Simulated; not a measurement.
# Angle-resolved view of BN on SnS2, part 3 of 4

Aim: the bands of BN on SnS2, sorted by sheet, and how their edges line up. Spin–orbit coupling is left out of the bands unless a step names it.

DFT, PBEsol, plane-wave PAW, default files, scalar-relativistic.

So far, gap on the k-mesh (eV): step 2 (unfolding onto the small cell) 0.789.

**3. Unfolding onto the lower sheet**

The supercell folds the bands of 4 small cells together. Projecting each state on the small cell's wave vectors undoes that and gives the initial-state part of what angle-resolved photoemission maps, without matrix elements.

Contents of input.yaml:

```yaml
crystal:
  lattice:
    - [7.428406258, 0.0, 0.0]
    - [-3.714203129, 6.4331885291, 0.0]
    - [0.0, 0.0, 20.272064295]
  atoms:
    - { symbol: "N", position: [0.055666963, 0.2778257114, 0.6511759497] }
    - { symbol: "N", position: [0.0555410671, 0.6110665822, 0.6503747351] }
    - { symbol: "N", position: [0.0555410699, 0.9444589301, 0.6503750899] }
    - { symbol: "N", position: [0.3889124397, 0.2778093229, 0.6539017054] }
    - { symbol: "N", position: [0.3889123943, 0.6110876057, 0.6539020429] }
    - { symbol: "N", position: [0.3889334178, 0.9444589329, 0.6503747351] }
    - { symbol: "N", position: [0.7221743029, 0.2778256971, 0.6511752518] }
    - { symbol: "N", position: [0.7221906771, 0.6110875603, 0.6539017054] }
    - { symbol: "N", position: [0.7221742886, 0.944333037, 0.6511759497] }
    - { symbol: B, position: [0.1668082174, 0.1667390841, 0.6516554718] }
    - { symbol: B, position: [0.1668082181, 0.5000538818, 0.6516553937] }
    - { symbol: B, position: [0.1666717627, 0.8333282373, 0.6501832098] }
    - { symbol: B, position: [0.4999461117, 0.1667390958, 0.6516550573] }
    - { symbol: B, position: [0.5000050682, 0.4999949318, 0.6542432208] }
    - { symbol: B, position: [0.4999461182, 0.8331917819, 0.6516553937] }
    - { symbol: B, position: [0.8333384198, 0.1666615802, 0.6504553266] }
    - { symbol: B, position: [0.8332609042, 0.5000538883, 0.6516550573] }
    - { symbol: B, position: [0.8332609159, 0.8331917826, 0.6516554718] }
    - { symbol: S, position: [0.3328352224, 0.1656686424, 0.4930229414] }
    - { symbol: S, position: [0.3328353177, 0.6671646823, 0.4930228909] }
    - { symbol: S, position: [0.8333339958, 0.1666660042, 0.4931077105] }
    - { symbol: S, position: [0.8343313576, 0.6671647776, 0.4930229414] }
    - { symbol: Sn, position: [0.1665920773, 0.3332950589, 0.4219744468] }
    - { symbol: Sn, position: [0.1666672829, 0.8333327171, 0.4214823371] }
    - { symbol: Sn, position: [0.6667049031, 0.3332950969, 0.4219744881] }
    - { symbol: Sn, position: [0.6667049411, 0.8334079227, 0.4219744468] }
    - { symbol: S, position: [-0.000265299, 0.000265299, 0.3505073082] }
    - { symbol: S, position: [-0.0002654279, 0.4994674632, 0.3505073189] }
    - { symbol: S, position: [0.5005325368, 0.0002654279, 0.3505073189] }
    - { symbol: S, position: [0.5000007067, 0.4999992933, 0.3507972831] }
kpoints:
  mp_grid: { grid: [6, 6, 1] }
scf:
  occupations: { method: fermi_dirac, width: 0.02 }
  n_extra_bands: 24
hamiltonian:
  xc: pbesol
  pseudopotentials: { kind: paw }
output:
  forces: true
  write_potential: true
  volumetric_format: []
  eigenstates:
    kpoints:
      - [-0.33333333, -0.33333333, 0.0]
      - [-0.375, -0.375, 0.0]
      - [-0.41666667, -0.41666667, 0.0]
      - [-0.45833333, -0.45833333, 0.0]
      - [0.5, 0.5, 0.0]
      - [0.45833333, 0.45833333, 0.0]
      # [... 29 more points ...]
      - [-0.25, 0.5, 0.0]
      - [-0.29166667, -0.41666667, 0.0]
    e_range: [-6.0, 4.0]
    unfold:
      supercell_matrix: [[2, 0, 0], [0, 2, 0], [0, 0, 1]]
      layers: { axis: 3, edges: [0.015397, 0.572379, 0.989544] }
efield:
  axis: 3
  dipole_correction: true
```

Started as:

```bash
$ dft run input.yaml --threads 8 --pin off --max-ram 20480MiB --backend cpu --events-out ev --progress --plain --runs-dir out
```

Numbers of over 12 decimals in the logs are rounded to 6 here.

What it wrote:

```text
[...]
Crystal: 30 atoms, lattice volume = 968.768 Å³
Basis set: ecut = 420 eV, 18895 PW (Γ), exchange–correlation on 100×100×288 points (8 copies of the dense FFT grid, shifted against one another)
Bands: 112, of which v1, the nominal top of the filled ones, is band 88 counted from 1 (87 counted from 0)
Symmetry: 6 space group operations
[...]
k-points: 7 of 36 (time reversal used)
[...]
SCF iter   1: F=—  HF=-35687.007445 eV  |F-HF|=—  |Δ(HF+E_count)|=         —  Δρ=4.65e-3  dr2=3.57e-1  ethr=1.77e-3  p=0.214 e·Å  D=4.00e-2 V/Å  ΔV_dip=-0.81 eV  dr2_dipole=1.73e-4  V_vac-E_F(+/−)=4.92/5.71 eV  ⟨swp⟩=8.9  Hψ=4189  notcnv=0  defer=58
[...]
SCF iter   9: F=-35686.901361 eV  HF=-35686.901361 eV  |F-HF|=3.73e-8  |Δ(HF+E_count)|=   6.94e-7  Δρ=1.49e-6  dr2=1.89e-8  ethr=5.68e-11  p=0.061 e·Å  D=1.14e-2 V/Å  ΔV_dip=-0.23 eV  dr2_dipole=4.20e-13  V_vac-E_F(+/−)=5.49/5.72 eV  ⟨swp⟩=24.6  Hψ=7801  notcnv=0
SCF 1 converged in 9 iterations: F = -35686.901361 eV  dr2 = 1.89e-8
[...]
NSCF: frozen V_eff on 37 k-points
[...]
SCF converged after 9 iterations
Free energy (F): -35686.901361 eV
[...]
Internal energy: -35686.901361 eV  (E = F + TS)
E sigma→0 (E₀):  -35686.901361 eV
Fermi energy:    -0.174632 eV
Dipole field:    D = 0.011354 V/Å  (p = 0.060786 e·Å, saw-weighted, corrected)
Work function:   Φ+ = 5.4876 eV   Φ− = 5.7178 eV
[...]
--- Forces (eV/Å), atoms counted from 1 ---
  atom   1  N      0.00041410     0.00023908     0.02464299
  atom   2  N     -0.00000000     0.00488557     0.02112829
  atom   3  N      0.00423103    -0.00244279     0.02112829
  atom   4  N     -0.00000000    -0.00023031     0.02525503
  atom   5  N     -0.00019945     0.00011515     0.02525503
  atom   6  N     -0.00423103    -0.00244279     0.02112829
  atom   7  N     -0.00041410     0.00023908     0.02464299
  atom   8  N      0.00019945     0.00011515     0.02525503
  atom   9  N     -0.00000000    -0.00047816     0.02464299
  atom  10  B     -0.00076191     0.00091554     0.02955371
  atom  11  B      0.00041193    -0.00111761     0.02955371
  atom  12  B      0.00000000     0.00000000     0.03286069
  atom  13  B      0.00076191     0.00091554     0.02955371
  atom  14  B      0.00000000     0.00000000     0.03930846
  atom  15  B      0.00117384     0.00020206     0.02955371
  atom  16  B      0.00000000     0.00000000     0.02255723
  atom  17  B     -0.00041193    -0.00111761     0.02955371
  atom  18  B     -0.00117384     0.00020206     0.02955371
  atom  19  S      0.00000000    -0.00140715    -0.01383840
  atom  20  S     -0.00121863     0.00070358    -0.01383840
  atom  21  S      0.00000000     0.00000000    -0.00938130
  atom  22  S      0.00121863     0.00070358    -0.01383840
  atom  23  Sn     0.00072413     0.00041807    -0.05569220
  atom  24  Sn    -0.00000000    -0.00000000    -0.05544273
  atom  25  Sn    -0.00072413     0.00041807    -0.05569220
  atom  26  Sn    -0.00000000    -0.00083615    -0.05569220
  atom  27  S     -0.00019825     0.00011446    -0.05255399
  atom  28  S     -0.00000000    -0.00022892    -0.05255399
  atom  29  S      0.00019825     0.00011446    -0.05255399
  atom  30  S     -0.00000000    -0.00000000    -0.05401774
  max |Σ_I F_I| component: 3.20e-5 eV/Å
--- Band table (eV; the first three rows and the last of 7) ---
  k-point 0: bands = [... 84 lower, -1.5109, -1.5109, -0.5668, -0.5668, 0.2226, 0.2226, 0.2337, 0.9230, ... 20 higher]
  k-point 1: bands = [... 84 lower, -1.5673, -1.4221, -0.7219, -0.7168, 0.3511, 0.5218, 0.5313, 1.2325, ... 20 higher]
  k-point 2: bands = [... 84 lower, -1.4993, -1.3770, -1.1051, -1.0917, 0.6963, 1.1047, 1.1163, 1.4760, ... 20 higher]
  k-point 6: bands = [... 84 lower, -1.5323, -1.3381, -1.2601, -1.2582, 1.4226, 1.4655, 1.4749, 1.5014, ... 20 higher]
```

Run time: 2.2 min. Hardware: 8 threads of Arm Neoverse V1, shared host; peak memory 6 GiB.

A(k,E), total over k along the path and E. Zero: valence-band maximum.

Ten even steps from '_' (0.1 eV⁻¹) to '@' (5.8 eV⁻¹), each cell a mean:
```
--------------::::::::______..----::__________________::----
____________________..--::--::____..::..____________::..____
________________________..____________::..________::..______
________________________________________::--::::::..________
____________________________________________....____________
____________________________________________________________
__________________________________________..::::::..________
__________..__________________________......______..::______
..::----======::....::------------======::::..........::::..
++==--====--==++########%%##++--==++++******######++======++
::==**==::::--==++++==%%@@@@##++--::::::::::::::--========::
==++------------....====..::++**==..____::--______..::::::--
++::::--::::--..__::++..____::--++==....::::::........::++**
====::..--==..__..++..______..::..==**++::::--======++++==--
--::::::::....::++::____..____....__--++++==--++====--::----
__..====....::==--______________::......::--**##**++**==..__
..--==--==++==--________________..--....::++**++++==..::::..
==::::----::++::________________..========++==--==----..::==
++++++======..::..______________....::==--::______::==++++++
++**========--..--..____________..__..====..________::####++
**--........----==::__________::::----::::--::::::----::--**
..--==::....::::::**------------::....______..::......__....
```
Columns: k along the path (Å⁻¹) from 0 to 2.67; rows upwards: E (eV) from -5.31 to 2.11.

A(k,E), top over k along the path and E. Zero: valence-band maximum.

Values in eV⁻¹, 12 rows by 16 columns, each cell a mean:
```
0.02 0.02 0.02 0.02 0.02 0.02 0.02 0.02 0.02 0.02 0.02 0.01 0.01 0.01 0.02 0.02
0.02 0.02 0.02 0.01 0.01 0.01 0.02 0.02 0.01 0.01 0.02 0.03 0.03 0.03 0.02 0.02
0.02 0.03 0.03 0.02 0.01 0.02 0.03 0.02 0.01 0.02 0.03 0.06 0.09 0.06 0.03 0.02
0.05 0.06 0.08 0.08 0.05 0.14 0.20 0.19 0.07 0.04 0.13 0.66 0.80 0.74 0.15 0.06
0.44 0.56 1.11 1.02 0.42 0.12 0.05 0.06 0.22 0.53 0.71 0.25 0.17 0.30 0.78 0.46
0.67 1.54 0.89 0.39 0.56 0.27 0.21 0.21 0.37 0.74 0.82 0.76 0.94 0.88 0.75 0.70
2.10 1.06 0.59 0.34 0.20 0.37 0.11 0.24 0.45 0.19 0.59 1.20 0.28 0.44 0.99 2.10
2.14 1.09 0.93 0.78 0.38 0.28 0.44 0.35 0.16 0.25 0.68 0.52 1.46 1.68 2.03 2.16
0.61 1.24 0.79 0.45 0.29 0.22 0.32 0.29 0.21 0.67 0.39 0.81 1.56 1.70 1.22 0.54
0.33 0.76 0.99 1.19 0.37 0.30 0.25 0.29 0.43 1.26 1.71 2.71 2.26 1.55 0.39 0.32
0.89 0.85 1.29 1.15 1.58 0.23 0.05 0.08 0.68 0.58 1.42 0.53 0.15 0.46 1.66 1.10
2.05 1.41 0.79 1.54 1.76 1.36 0.55 0.67 1.29 1.38 0.60 0.14 0.08 0.12 0.37 1.73
```
Columns: k along the path (Å⁻¹) from 0 to 2.67; rows upwards: E (eV) from -5.31 to 2.11.

A(k,E), bottom over k along the path and E. Zero: valence-band maximum.

Ten even steps from '0' (0.03 eV⁻¹) to '9' (5.54 eV⁻¹), each cell a mean:
```
333333322320001332000000000233
000000000013232001310000002100
000000000000100000022000021000
000000000000000000002322310000
000000000000000000000011000000
000000000000000000000000000000
000000000000000000000000000000
000000000000000000000000000000
012211111123433333322111110110
431122346777875333445666654334
223212345448997521111000123332
011222231034124530000000000000
100002200140002244100000000001
000012001500000213632212211000
000120014200000110145321111000
001200143000000020001234422200
022123330000000002000000121220
321211300000000001200000013123
543212100000000000120000001345
343331000000000000012000000343
000100000000000000001321233100
000000000011111100000012110000
```
Columns: k along the path (Å⁻¹) from 0 to 2.67; rows upwards: E (eV) from -5.31 to 2.11.

Peaks of A(k,E) at the labelled points: for each region the eleven nearest the zero at most, each over 6 % of that point's highest, and the highest may be left out; weight and spread sum the levels within three half widths or 0.3 eV, so near peaks share levels. Peaks of the spectral function, the first 40 of 58 rows:

```
point  weight on  E (eV)  A (1/eV)  weight near the peak  rms spread of levels (eV)
    K      total   -4.87     6.131                 1.943                      0.052
    K      total   -4.31     6.721                 1.995                      0.004
    K      total   -3.85      3.76                 1.177                      0.057
    K      total   -2.63      4.55                 1.345                      0.002
    K      total   -1.95     5.537                 2.382                      0.088
    K      total   -1.23     4.047                  1.95                      0.091
    K      total   -1.07      4.01                  2.03                      0.115
    K      total    1.99     3.172                 0.998                       0.01
    K        top   -4.87     5.899                  1.94                      0.052
    K        top   -3.69     0.676                 0.186                       0.04
    K        top   -2.63     4.441                 1.345                      0.002
    K        top   -1.95     4.881                 2.015                      0.084
    K        top   -1.05     0.865                 0.346                      0.147
    K        top   -0.73      0.71                 0.213                      0.043
    K     bottom   -4.31     6.394                 1.975                      0.004
    K     bottom   -3.85     3.451                 0.991                      0.003
    K     bottom   -2.13     0.972                 0.367                      0.079
    K     bottom   -1.23     3.556                 1.684                       0.09
    K     bottom   -1.07     3.165                 1.684                       0.09
    K     bottom    1.99      3.13                 0.987                       0.01
    Γ      total   -5.13         3                 0.947                      0.007
    Γ      total   -3.61     0.643                  0.18                      0.002
    Γ      total   -3.05     0.636                 0.411                      0.141
    Γ      total   -2.77     0.995                  0.41                       0.14
    Γ      total   -1.35     9.997                 3.124                      0.032
    Γ      total   -0.95     6.999                 2.027                      0.017
    Γ      total   -0.01     0.623                 0.149                          0
    Γ      total    1.49     3.218                 0.997                          0
    Γ        top   -5.13     1.323                 0.419                      0.009
    Γ        top   -3.61     0.606                  0.18                      0.002
    Γ        top   -3.05      0.58                 0.409                      0.141
    Γ        top   -2.77      0.92                 0.409                       0.14
    Γ        top   -2.39     0.451                 0.118                      0.001
    Γ        top   -1.29     0.402                 0.156                      0.091
    Γ        top   -0.01      0.48                 0.149                          0
    Γ     bottom   -5.13     1.677                 0.528                      0.004
    Γ     bottom   -1.35     9.671                  2.97                      0.017
    Γ     bottom   -0.95     6.916                 1.999                      0.008
    Γ     bottom    1.49      3.15                 0.977                          0
    M      total   -5.03     3.261                 1.018                      0.015
```

From the valence-band maximum. Planar mean, electrostatic potential against z:

```
z (Å)  planar mean, electrostatic potential (eV)
  0.0                                       5.99
  0.5                                       6.05
  1.0                                       6.10
  1.5                                       6.11
  2.0                                       6.11
  2.5                                       6.11
  3.0                                       6.11
  3.5                                       6.11
  4.0                                       6.11
  4.5                                       6.10
  5.0                                       6.06
  5.5                                       5.85
  6.0                                       4.85
  6.5                                      0.341
  7.0                                      -4.40
  7.5                                      -5.46
  8.0                                      -4.26
  8.5                                      -1.36
  9.0                                      -3.68
  9.5                                      -5.47
 10.0                                      -4.84
 10.5                                      -1.08
 11.0                                       4.33
 11.5                                       5.48
 12.0                                       4.78
 12.5                                     -0.294
 13.0                                      -19.9
 13.5                                      -17.3
 14.0                                       1.17
 14.5                                       5.05
 15.0                                       5.73
 15.5                                       5.85
 16.0                                       5.88
 16.5                                       5.88
 17.0                                       5.88
 17.5                                       5.88
 18.0                                       5.88
 18.5                                       5.88
 19.0                                       5.88
 19.5                                       5.90
 20.0                                       5.96
```

Regions along c: top from 11.6 to 20.1 Å, bottom from 0.3 to 11.6 Å.

States with weight above 0.08 nearest the zero at K of the zone, within the window kept, -5.6 to 2.1 eV (levels that the program groups as degenerate share a row):

```
E (eV)  weight, total  weight, top  weight, bottom
 -2.64           0.45         0.45            0.00
 -2.63           0.45         0.45            0.00
 -2.13           0.82         0.57            0.25
 -1.97           0.78         0.69            0.09
 -1.92           0.75         0.72            0.03
 -1.23           0.98         0.05            0.93
 -1.05           0.47         0.10            0.37
 -1.04           0.48         0.10            0.38
 -0.77           0.08         0.08            0.00
  1.99           0.98         0.01            0.97
```

States with weight above 0.08 nearest the zero at Γ of the zone, within the window kept, -5.6 to 2.1 eV (levels that the program groups as degenerate share a row):

```
E (eV)  weight, total  weight, top  weight, bottom
 -5.14           0.94         0.42            0.53
 -3.05           0.10         0.10            0.00
 -2.76           0.09         0.09            0.00
 -2.76           0.18         0.18            0.00
 -1.36           0.99         0.03            0.96
 -1.33           2.00         0.00            1.99
 -1.27           0.10         0.10            0.00
 -0.94           1.99         0.00            1.99
  0.00           0.15         0.15            0.00
  1.49           1.00         0.02            0.98
```

States with weight above 0.08 nearest the zero at M of the zone, within the window kept, -5.6 to 2.1 eV (levels that the program groups as degenerate share a row):

```
E (eV)  weight, total  weight, top  weight, bottom
 -2.38           0.64         0.23            0.41
 -2.38           0.32         0.12            0.20
 -1.27           0.63         0.63            0.00
 -1.07           0.33         0.02            0.31
 -1.07           0.66         0.04            0.62
 -1.03           0.67         0.01            0.66
 -1.02           0.33         0.00            0.33
  0.00           0.62         0.60            0.01
  0.79           0.67         0.01            0.66
  0.80           0.33         0.00            0.33
```

The largest force component on a free atom is 0.056 eV/Å, a little over the usual target of 0.03 eV/Å.

(Continued in part 4 of 4.)

[Logs are printed without paths, hosts, clocks, repeated set-up lines and the standing remarks that a program may print on its own settings, such as how far it seeks lower states.]

[Hosts, paths, dates, database ids (printed as entryN), source tags and the programs' standing remarks are cut or masked in the printed files.]

[Maps of the electrostatic potential energy from the program leave out the sawtooth potential of an applied field or a dipole correction, so their vacuum need not be flat; work functions include it.]
